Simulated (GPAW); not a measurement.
# H2 in line between two Pb chains: converging a transmission, part 3 of 4

Aim: the cheapest settings that leave the conductance of H2 in line between two Pb chains unchanged.

GPAW 26.7.0; GPAW LCAO, PAW setups; Landauer transmission from Green's functions with principal layers (ASE), zero bias.

So far, transmission at the Fermi level (one spin): step 2 (the reference run) 2.08; step 9 (grid spacing 0.26 Å) 2.08; step 11 (grid spacing 0.16 Å) 2.08; step 12 (grid spacing 0.14 Å) 2.08; step 14 (8 atoms, SCF mesh 1×1×4) 2.03.

## (15) Varying the lead periods between scatterer and principal layer, 10 atoms: buffer = 1

System of this step: H2 in line between two Pb chains. The cell holds 10 atoms: 8 Pb and 2 H. Cell: a = 9.000 Å, b = 9.000 Å, c = 24.547 Å, α = 90.0°, β = 90.0°, γ = 90.0°. Regions: left lead, 4 atoms (4 Pb); channel, 2 atoms (2 H); right lead, 4 atoms (4 Pb). Vacuum lies along a and b. The structure is stacked along c, and the current runs across the ab planes.

run.py reads:

```python
import json
import numpy as np
from ase import Atoms
from ase.transport.calculators import TransportCalculator
from gpaw import GPAW, FermiDirac
from gpaw.lcao.tools import get_lcao_hamiltonian
from scipy.linalg import eigh

# The junction with lead layers at both ends, along the third cell vector
device = Atoms(
    ['Pb', 'Pb', 'Pb', 'Pb', 'H', 'H', 'Pb', 'Pb', 'Pb', 'Pb'],
    positions=[
        [4.50000, 4.50000, 1.45000],
        [4.50000, 4.50000, 4.35000],
        [4.50000, 4.50000, 7.25000],
        [4.50000, 4.50000, 10.15000],
        [4.50000, 4.50000, 11.84830],
        [4.50000, 4.50000, 12.69830],
        [4.50000, 4.50000, 14.39660],
        [4.50000, 4.50000, 17.29660],
        [4.50000, 4.50000, 20.19660],
        [4.50000, 4.50000, 23.09660]],
    cell=[[9.0, 0.0, 0.0], [0.0, 9.0, 0.0], [0.0, 0.0, 24.5466]],
    pbc=True)

# One principal layer of the lead: the first 3 atoms of the device
lead = Atoms(
    ['Pb', 'Pb', 'Pb'],
    positions=[
        [4.50000, 4.50000, 1.45000],
        [4.50000, 4.50000, 4.35000],
        [4.50000, 4.50000, 7.25000]],
    cell=[[9.0, 0.0, 0.0], [0.0, 9.0, 0.0], [0.0, 0.0, 8.7]],
    pbc=True)

settings = dict(mode='lcao', basis='dzp', xc='LDA', h=0.2,
                occupations=FermiDirac(0.1), maxiter=250,
                mixer=dict(beta=0.1, nmaxold=8, weight=100.0),
                convergence=dict(density=0.0001))
energies = np.arange(-3, 3 + 1e-9, 0.075)
eta = 0.0001
n1, n2 = 1, 1
# k and -k transmit alike, so half of the mesh across the current serves
mesh = [(i, j) for i in range(n1) for j in range(n2) if (i, j) <= (-i % n1, -j % n2)]
weights = np.array([1 if (i, j) == (-i % n1, -j % n2) else 2 for i, j in mesh]) / (n1 * n2)

# [... helper functions left out ...]
fermi_lead = ground_state(lead, (1, 1, 13), 'lead.txt')
fermi_device = ground_state(device, (1, 1, 3), 'device.txt')
# [... loop over the mesh left out, but for ...]
        # Shift the lead onto the potential of the device's first layer
        shift = ((H[:, 0, 0] - H0[:, 0, 0]) / S0[0, 0]).real.mean()
# [...]
kT = 8.617333e-5 * 300
bias = [0.1, 0.2, 0.5, 1.0, 1.5, 2.0]
# [... integrals and printing left out ...]
```

Started as:

```
OMP_NUM_THREADS=1 OPENBLAS_NUM_THREADS=2 python run.py
```

Output:

```text
basis functions: device 194, principal layer 69
Fermi level: lead -2.8325 eV, device -2.8218 eV; lead shifted by -0.0114 eV
largest coupling past the next layer 2.83e-08 eV, largest misfit of the first layer 0.112 eV
  E-E_F (eV)   T (one spin)  [channel counts left out]
    -3.000    1.0502e-10
    -2.925    1.6085e-10
    -2.850    2.7222e-10
    -2.775    5.2319e-10
    -2.700    1.1976e-09
    -2.625    3.6074e-09
    -2.550    1.8979e-08
    -2.475    1.8319e-06
    -2.400    5.6483e-01
    -2.325    7.4774e-01
    -2.250    8.3042e-01
    -2.175    8.7720e-01
    -2.100    9.0710e-01
    -2.025    9.2773e-01
    -1.950    9.4275e-01
    -1.875    9.5411e-01
[...]
2.475    1.1576e+00
     2.550    1.1259e+00
     2.625    1.0934e+00
     2.700    1.0602e+00
     2.775    1.0261e+00
     2.850    9.9863e-01
     2.925    9.9889e-01
     3.000    9.9912e-01
conductance at 300 K: 2.0811 G0 a cell; thermopower 1.169 uV/K
current from the zero-bias T(E) at 0.1 V: 16.104 uA
current from the zero-bias T(E) at 0.2 V: 32.076 uA
current from the zero-bias T(E) at 0.5 V: 78.134 uA
current from the zero-bias T(E) at 1.0 V: 145.54 uA
current from the zero-bias T(E) at 1.5 V: 200.46 uA
current from the zero-bias T(E) at 2.0 V: 248.74 uA
```

The job ended after 23 s (2 threads of Intel Xeon 6975P-C (Granite Rapids), shared host; peak memory 0.88 GiB).

Numbers from this step:

```
conductance                                 : 2.081 G₀
largest misfit of the first principal layer : 0.1119 eV
shift that aligns the lead                  : -0.01141 eV
basis functions of the junction             : 194
transmission at the Fermi level (one spin)  : 2.090
```

One spin. The transmission, zone mean by energy, zero at the Fermi level:

energy (eV), transmission, zone mean and a bar:
```
  -3.0000       0.00 
  -2.7750       0.00 
  -2.4750       0.00 
  -2.2500       0.83 ############
  -2.0250       0.93 #############
  -1.7250       0.97 ##############
  -1.5000       0.98 ##############
  -1.2750       0.99 ##############
  -0.9750       1.00 ##############
  -0.7500       1.00 ##############
  -0.5250       1.45 #####################
  -0.2250       1.98 ############################
  -0.0750       2.11 ##############################
   0.0000       2.09 ##############################
   0.2250       1.90 ###########################
   0.5250       1.63 #######################
   0.7500       1.52 ######################
   0.9750       1.47 #####################
   1.2750       1.44 #####################
   1.5000       1.44 ####################
   1.7250       1.40 ####################
   2.0250       1.33 ###################
   2.2500       1.25 ##################
   2.4750       1.16 ################
   2.7750       1.03 ###############
   3.0000       1.00 ##############
```

Not self-consistent under bias; the bias window is split evenly. Current through one cell, from the zero-bias transmission against bias:

| bias (V) | current through one cell, from the zero-bias transmission (μA) |
| --- | --- |
| 0.100 | 16.1 |
| 0.200 | 32.1 |
| 0.500 | 78.1 |
| 1.000 | 146 |
| 1.500 | 200 |
| 2.000 | 249 |

The conductance, 2.08 G₀, lies 0.7 % above that of the base run. Couplings past the next layer reach 2.8e-8 eV, small enough to drop; the matrix elements of the cell's first layer differ from the bulk lead's by up to 0.11 eV. That layer keeps its own values in the calculation, and only beyond it is the lead taken as perfect.

## (16) Lead periods between scatterer and principal layer, 16 atoms: buffer = 4

System of this step: H2 in line between two Pb chains. The cell holds 16 atoms: 14 Pb and 2 H. Its edges and angles: a = 9.000 Å, b = 9.000 Å, c = 41.947 Å, α = 90.0°, β = 90.0°, γ = 90.0°. Regions: left lead, 7 atoms (7 Pb); channel, 2 atoms (2 H); right lead, 7 atoms (7 Pb). Vacuum lies along a and b. The structure is stacked along c, and the current runs across the ab planes.

run.py: that of step 15 with these lines changed.

```diff
@@ -10,3 +10,3 @@
 device = Atoms(
-    ['Pb', 'Pb', 'Pb', 'Pb', 'H', 'H', 'Pb', 'Pb', 'Pb', 'Pb'],
+    ['Pb', 'Pb', 'Pb', 'Pb', 'Pb', 'Pb', 'Pb', 'H', 'H', 'Pb', 'Pb', 'Pb', 'Pb', 'Pb', 'Pb', 'Pb'],
     positions=[
@@ -16,9 +16,15 @@
         [4.50000, 4.50000, 10.15000],
-        [4.50000, 4.50000, 11.84830],
-        [4.50000, 4.50000, 12.69830],
-        [4.50000, 4.50000, 14.39660],
-        [4.50000, 4.50000, 17.29660],
-        [4.50000, 4.50000, 20.19660],
-        [4.50000, 4.50000, 23.09660]],
-    cell=[[9.0, 0.0, 0.0], [0.0, 9.0, 0.0], [0.0, 0.0, 24.5466]],
+        [4.50000, 4.50000, 13.05000],
+        [4.50000, 4.50000, 15.95000],
+        [4.50000, 4.50000, 18.85000],
+        [4.50000, 4.50000, 20.54830],
+        [4.50000, 4.50000, 21.39830],
+        [4.50000, 4.50000, 23.09660],
+        [4.50000, 4.50000, 25.99660],
+        [4.50000, 4.50000, 28.89660],
+        [4.50000, 4.50000, 31.79660],
+        [4.50000, 4.50000, 34.69660],
+        [4.50000, 4.50000, 37.59660],
+        [4.50000, 4.50000, 40.49660]],
+    cell=[[9.0, 0.0, 0.0], [0.0, 9.0, 0.0], [0.0, 0.0, 41.9466]],
     pbc=True)
@@ -48,3 +54,3 @@
 fermi_lead = ground_state(lead, (1, 1, 13), 'lead.txt')
-fermi_device = ground_state(device, (1, 1, 3), 'device.txt')
+fermi_device = ground_state(device, (1, 1, 2), 'device.txt')
 # [... loop over the mesh left out, but for ...]
```

Output:

```text
basis functions: device 332, principal layer 69
Fermi level: lead -2.8325 eV, device -2.8276 eV; lead shifted by -0.0187 eV
largest coupling past the next layer 2.83e-08 eV, largest misfit of the first layer 0.018 eV
  E-E_F (eV)   T (one spin)  channels
    -3.000    2.3892e-12    0.0000
    -2.925    4.8500e-12    0.0000
    -2.850    1.1143e-11    0.0000
[...]
2.925    9.9871e-01    1.0000
     3.000    9.9893e-01    1.0000
conductance at 300 K: 2.0831 G0 a cell; thermopower 0.5567 uV/K
current from the zero-bias T(E) at 0.1 V: 16.111 uA
current from the zero-bias T(E) at 0.2 V: 32.044 uA
current from the zero-bias T(E) at 0.5 V: 77.662 uA
current from the zero-bias T(E) at 1.0 V: 144.86 uA
current from the zero-bias T(E) at 1.5 V: 199.74 uA
current from the zero-bias T(E) at 2.0 V: 248.23 uA
```

The job ended after 50 s (2 threads; peak memory 1.3 GiB).

One spin. Table of transmission, zone mean by energy, zero at the Fermi level:

energy (eV), transmission, zone mean and a bar:
```
    -3.00       0.00 
    -2.85       0.00 
    -2.70       0.00 
    -2.55       0.00 
    -2.33       0.71 ##########
    -2.17       0.85 ############
    -2.02       0.91 #############
    -1.88       0.94 ##############
    -1.73       0.97 ##############
    -1.57       0.98 ##############
    -1.35       0.99 ##############
    -1.20       1.00 ##############
    -1.05       1.00 ##############
    -0.90       1.00 ##############
    -0.75       1.00 ##############
    -0.60       1.33 ###################
    -0.38       1.74 #########################
    -0.23       1.94 ############################
    -0.07       2.09 ##############################
     0.00       2.10 ##############################
     0.07       2.06 #############################
     0.23       1.89 ###########################
     0.38       1.74 #########################
     0.60       1.60 #######################
     0.75       1.54 ######################
     0.90       1.49 #####################
     1.05       1.46 #####################
     1.20       1.45 #####################
     1.35       1.44 #####################
     1.57       1.43 ####################
     1.73       1.40 ####################
     1.88       1.36 ###################
     2.02       1.32 ###################
     2.17       1.28 ##################
     2.33       1.23 ##################
     2.55       1.13 ################
     2.70       1.06 ###############
     2.85       1.00 ##############
     3.00       1.00 ##############
```

The conductance, 2.08 G₀, lies 0.8 % above that of the base run. Couplings past the next layer reach 2.8e-8 eV, small enough to drop; the matrix elements of the cell's first layer differ from the bulk lead's by up to 0.018 eV. That layer keeps its own values in the calculation, and only beyond it is the lead taken as perfect.

## (17) Varying the lead periods between scatterer and principal layer, 20 atoms: buffer = 6

System of this step: H2 in line between two Pb chains. The cell holds 20 atoms: 18 Pb and 2 H. Cell: a = 9.000 Å, b = 9.000 Å, c = 53.547 Å, α = 90.0°, β = 90.0°, γ = 90.0°. Regions: left lead, 9 atoms (9 Pb); channel, 2 atoms (2 H); right lead, 9 atoms (9 Pb). Vacuum lies along a and b. The structure is stacked along c, and the current runs across the ab planes.

run.py: that of step 16 with these lines changed.

```diff
@@ -10,3 +10,3 @@
 device = Atoms(
-    ['Pb', 'Pb', 'Pb', 'Pb', 'Pb', 'Pb', 'Pb', 'H', 'H', 'Pb', 'Pb', 'Pb', 'Pb', 'Pb', 'Pb', 'Pb'],
+    ['Pb', 'Pb', 'Pb', 'Pb', 'Pb', 'Pb', 'Pb', 'Pb', 'Pb', 'H', 'H', 'Pb', 'Pb', 'Pb', 'Pb', 'Pb', 'Pb', 'Pb', 'Pb', 'Pb'],
     positions=[
@@ -19,6 +19,6 @@
         [4.50000, 4.50000, 18.85000],
-        [4.50000, 4.50000, 20.54830],
-        [4.50000, 4.50000, 21.39830],
-        [4.50000, 4.50000, 23.09660],
-        [4.50000, 4.50000, 25.99660],
+        [4.50000, 4.50000, 21.75000],
+        [4.50000, 4.50000, 24.65000],
+        [4.50000, 4.50000, 26.34830],
+        [4.50000, 4.50000, 27.19830],
         [4.50000, 4.50000, 28.89660],
@@ -27,4 +27,8 @@
         [4.50000, 4.50000, 37.59660],
-        [4.50000, 4.50000, 40.49660]],
-    cell=[[9.0, 0.0, 0.0], [0.0, 9.0, 0.0], [0.0, 0.0, 41.9466]],
+        [4.50000, 4.50000, 40.49660],
+        [4.50000, 4.50000, 43.39660],
+        [4.50000, 4.50000, 46.29660],
+        [4.50000, 4.50000, 49.19660],
+        [4.50000, 4.50000, 52.09660]],
+    cell=[[9.0, 0.0, 0.0], [0.0, 9.0, 0.0], [0.0, 0.0, 53.5466]],
     pbc=True)
```

Output:

```text
basis functions: device 424, principal layer 69
Fermi level: lead -2.8325 eV, device -2.8283 eV; lead shifted by -0.0010 eV
largest coupling past the next layer 2.83e-08 eV, largest misfit of the first layer 0.002 eV
  E-E_F (eV)   T (one spin)  [channel counts left out]
    -3.000    1.6216e-13
    -2.925    3.7563e-13
    -2.850    9.9396e-13
[...]
2.925    9.9861e-01
     3.000    9.9882e-01
conductance at 300 K: 2.088 G0 a cell; thermopower 0.9224 uV/K
current from the zero-bias T(E) at 0.1 V: 16.152 uA
current from the zero-bias T(E) at 0.2 V: 32.153 uA
current from the zero-bias T(E) at 0.5 V: 78.049 uA
current from the zero-bias T(E) at 1.0 V: 145.12 uA
current from the zero-bias T(E) at 1.5 V: 199.71 uA
current from the zero-bias T(E) at 2.0 V: 248.15 uA
```

Elapsed: 77 s, on 2 threads; peak memory 1.6 GiB.

The conductance, 2.09 G₀, lies 1.0 % above that of the base run. Couplings past the next layer reach 2.8e-8 eV, small enough to drop; the matrix elements of the cell's first layer differ from the bulk lead's by up to 0.0021 eV. That layer keeps its own values in the calculation, and only beyond it is the lead taken as perfect.

## (18) Convergence in the lead periods between scatterer and principal layer

The runs and the base run on one axis.

This step: convergence of the conductance (GPAW 26.7.0).

Conductance against lead periods between scatterer and principal layer:

```csv
lead periods between scatterer and principal layer,conductance (G₀)
0.00,2.03
1.00,2.08
2.00,2.07
4.00,2.08
6.00,2.09
```

## (19) Varying the energy step: de = 0.2

The thermal integrals interpolate T(E), so the step must resolve what lies within a few kT of the Fermi level.

This step: GPAW LCAO, PAW setups; Landauer transmission from Green's functions with principal layers (ASE), zero bias (GPAW 26.7.0).

System of this step: H2 in line between two Pb chains. The cell holds 12 atoms: 10 Pb and 2 H. Its edges and angles: a = 9.000 Å, b = 9.000 Å, c = 30.347 Å, α = 90.0°, β = 90.0°, γ = 90.0°. Regions: left lead, 5 atoms (5 Pb); channel, 2 atoms (2 H); right lead, 5 atoms (5 Pb). Vacuum lies along a and b. The structure is stacked along c, and the current runs across the ab planes.

run.py: that of step 17 with these lines changed.

```diff
@@ -10,3 +10,3 @@
 device = Atoms(
-    ['Pb', 'Pb', 'Pb', 'Pb', 'Pb', 'Pb', 'Pb', 'Pb', 'Pb', 'H', 'H', 'Pb', 'Pb', 'Pb', 'Pb', 'Pb', 'Pb', 'Pb', 'Pb', 'Pb'],
+    ['Pb', 'Pb', 'Pb', 'Pb', 'Pb', 'H', 'H', 'Pb', 'Pb', 'Pb', 'Pb', 'Pb'],
     positions=[
@@ -17,18 +17,10 @@
         [4.50000, 4.50000, 13.05000],
-        [4.50000, 4.50000, 15.95000],
-        [4.50000, 4.50000, 18.85000],
-        [4.50000, 4.50000, 21.75000],
-        [4.50000, 4.50000, 24.65000],
-        [4.50000, 4.50000, 26.34830],
-        [4.50000, 4.50000, 27.19830],
-        [4.50000, 4.50000, 28.89660],
-        [4.50000, 4.50000, 31.79660],
-        [4.50000, 4.50000, 34.69660],
-        [4.50000, 4.50000, 37.59660],
-        [4.50000, 4.50000, 40.49660],
-        [4.50000, 4.50000, 43.39660],
-        [4.50000, 4.50000, 46.29660],
-        [4.50000, 4.50000, 49.19660],
-        [4.50000, 4.50000, 52.09660]],
-    cell=[[9.0, 0.0, 0.0], [0.0, 9.0, 0.0], [0.0, 0.0, 53.5466]],
+        [4.50000, 4.50000, 14.74830],
+        [4.50000, 4.50000, 15.59830],
+        [4.50000, 4.50000, 17.29660],
+        [4.50000, 4.50000, 20.19660],
+        [4.50000, 4.50000, 23.09660],
+        [4.50000, 4.50000, 25.99660],
+        [4.50000, 4.50000, 28.89660]],
+    cell=[[9.0, 0.0, 0.0], [0.0, 9.0, 0.0], [0.0, 0.0, 30.3466]],
     pbc=True)
@@ -49,3 +41,3 @@
                 convergence=dict(density=0.0001))
-energies = np.arange(-3, 3 + 1e-9, 0.075)
+energies = np.arange(-3, 3 + 1e-9, 0.2)
 eta = 0.0001
@@ -58,3 +50,3 @@
 fermi_lead = ground_state(lead, (1, 1, 13), 'lead.txt')
-fermi_device = ground_state(device, (1, 1, 2), 'device.txt')
+fermi_device = ground_state(device, (1, 1, 3), 'device.txt')
 # [... loop over the mesh left out, but for ...]
```

Output:

```text
basis functions: device 240, principal layer 69
Fermi level: lead -2.8325 eV, device -2.8253 eV; lead shifted by 0.0024 eV
largest coupling past the next layer 2.83e-08 eV, largest misfit of the first layer 0.058 eV
  E-E_F (eV)   T (one spin)  channels
    -3.000    2.3858e-11    0.0000
    -2.800    1.1088e-10    0.0000
    -2.600    1.7552e-09    0.0000
    -2.400    3.4832e-01    1.0000
    -2.200    7.8474e-01    1.0000
    -2.000    9.0543e-01    1.0000
    -1.800    9.5393e-01    1.0000
    -1.600    9.7664e-01    1.0000
    -1.400    9.8814e-01    1.0000
    -1.200    9.9420e-01    1.0000
    -1.000    9.9739e-01    1.0000
    -0.800    9.9893e-01    1.0000
    -0.600    1.2798e+00    3.0000
    -0.400    1.6767e+00    3.0000
    -0.200    1.9797e+00    3.0000
     0.000    2.0785e+00    3.0000
[...]
1.600    1.4164e+00    3.0000
     1.800    1.3801e+00    3.0000
     2.000    1.3309e+00    3.0000
     2.200    1.2705e+00    3.0000
     2.400    1.1987e+00    3.0000
     2.600    1.1151e+00    3.0000
     2.800    1.0216e+00    3.0000
     3.000    9.9896e-01    1.0000
conductance at 300 K: 2.0574 G0 a cell; thermopower 0.3028 uV/K
current from the zero-bias T(E) at 0.1 V: 15.907 uA
current from the zero-bias T(E) at 0.2 V: 31.655 uA
current from the zero-bias T(E) at 0.5 V: 77.345 uA
current from the zero-bias T(E) at 1.0 V: 144.48 uA
current from the zero-bias T(E) at 1.5 V: 199.45 uA
current from the zero-bias T(E) at 2.0 V: 247.98 uA
```

Run time: 29 s. Hardware: 2 threads; peak memory 1 GiB.

This step gave:

- conductance: 2.057 G₀
- largest misfit of the first principal layer: 0.05756 eV
- shift that aligns the lead: 0.002407 eV
- basis functions of the junction: 240
- transmission at the Fermi level (one spin): 2.078

One spin. Table of transmission, zone mean by energy, zero at the Fermi level:

```
energy (eV)  transmission, zone mean
      -3.00                  2.4e-11
      -2.80                  1.1e-10
      -2.60                   1.8e-9
      -2.40                    0.348
      -2.20                    0.785
      -2.00                    0.905
      -1.80                    0.954
      -1.60                    0.977
      -1.40                    0.988
      -1.20                    0.994
      -1.00                    0.997
      -0.80                    0.999
      -0.60                     1.28
      -0.40                     1.68
      -0.20                     1.98
       0.00                     2.08
       0.20                     1.95
       0.40                     1.74
       0.60                     1.59
       0.80                     1.51
       1.00                     1.47
       1.20                     1.45
       1.40                     1.44
       1.60                     1.42
       1.80                     1.38
       2.00                     1.33
       2.20                     1.27
       2.40                     1.20
       2.60                     1.12
       2.80                     1.02
       3.00                    0.999
```

Crossings of the lead's bands, unfolded to its shortest repeat. Table of open channels, zone mean by energy, zero at the Fermi level:

```
energy (eV)  open channels, zone mean
      -3.00                         0
      -2.80                         0
      -2.40                         1
      -2.20                         1
      -1.80                         1
      -1.60                         1
      -1.20                         1
      -1.00                         1
      -0.80                         1
      -0.40                         3
      -0.20                         3
       0.00                         3
       0.20                         3
       0.40                         3
       0.80                         3
       1.00                         3
       1.20                         3
       1.60                         3
       1.80                         3
       2.20                         3
       2.40                         3
       2.80                         3
       3.00                         1
```

Not self-consistent under bias; the bias window is split evenly. Current through one cell, from the zero-bias transmission against bias:

```csv
bias (V),"current through one cell, from the zero-bias transmission (μA)"
0.100,15.9
0.200,31.7
0.500,77.3
1.000,144
1.500,199
2.000,248
```

The conductance, 2.06 G₀, lies 0.5 % below that of the base run.

(Continued in part 4 of 4.)

[Logs are printed without paths, hosts, clocks, repeated set-up lines and the standing remarks that a program may print on its own settings, such as how far it seeks lower states.]

[Hosts, paths, dates, database ids (printed as entryN), source tags and the programs' standing remarks are cut or masked in the printed files.]
